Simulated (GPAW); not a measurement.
# Polarising alpha-In2Te3 ferroelectric layer monolayer with a field along the normal

The dipole of the cell at several fields, atoms fixed. What does the strongest field give, and what length does the slope stand for?

**Method.** GPAW 26.7.0, plane waves (400 eV), PAW setups, PBE, 9×9 mesh, a dipole layer in the vacuum; geometry relaxed without an applied field with GPAW. The cell's area is 16.68 Å², and e/ε0 = 180.95 V Å.

The runs, one held back:

| field (V/Å) | dipole (e Å) |
| --- | --- |
| −0.2 | −0.2551 |
| −0.1 | −0.1667 |
| −0.05 | −0.1225 |
| 0.05 | −0.0341 |
| 0.1 | 0.0101 |
| 0.2 | 0.0986 |
| 0.3 | ? |

Q: What is the dipole at 0.3 V/Å?

Worked answer. A line through the 6 points has the slope α = 0.884 e Å per V/Å and the intercept p₀ = −0.0783 e Å (r.m.s. residual 2.7e−05). At 0.3 V/Å it gives p = −0.0783 + 0.884 × 0.3 = 0.1870 e Å; the run gives 0.1872 e Å, so the response stays linear to 0.1 % of the induced part. Dividing by ε0 and the area: α/(ε0 A) = 0.884 × 180.95 / 16.68 = 9.59 Å, against 7.38 Å between the outer nuclei.

Caveats: This is the electronic response alone; ions that move would add to it in polar layers. No run was spin-polarised, so magnetic states weren't tested. Spin-orbit coupling is left out, which matters for the heavier atoms here. Layers with unlike faces were relaxed with their cell in a fully periodic cell without the dipole layer, so their atoms felt a small spurious field.

Wall times in the study that this comes from, which may hold more runs than are used here (GPAW, PBE, In2Te3, 5 atoms, k-mesh 9×9), all on 1 thread of Intel Xeon Platinum 8488C (Sapphire Rapids), shared host:

| run | cutoff | runs | wall time |
| --- | --- | --- | --- |
| relaxation | 600 eV | 1 | 9.1 min |
| whole script | 400 eV | 8 | 69 s to 3 min each |
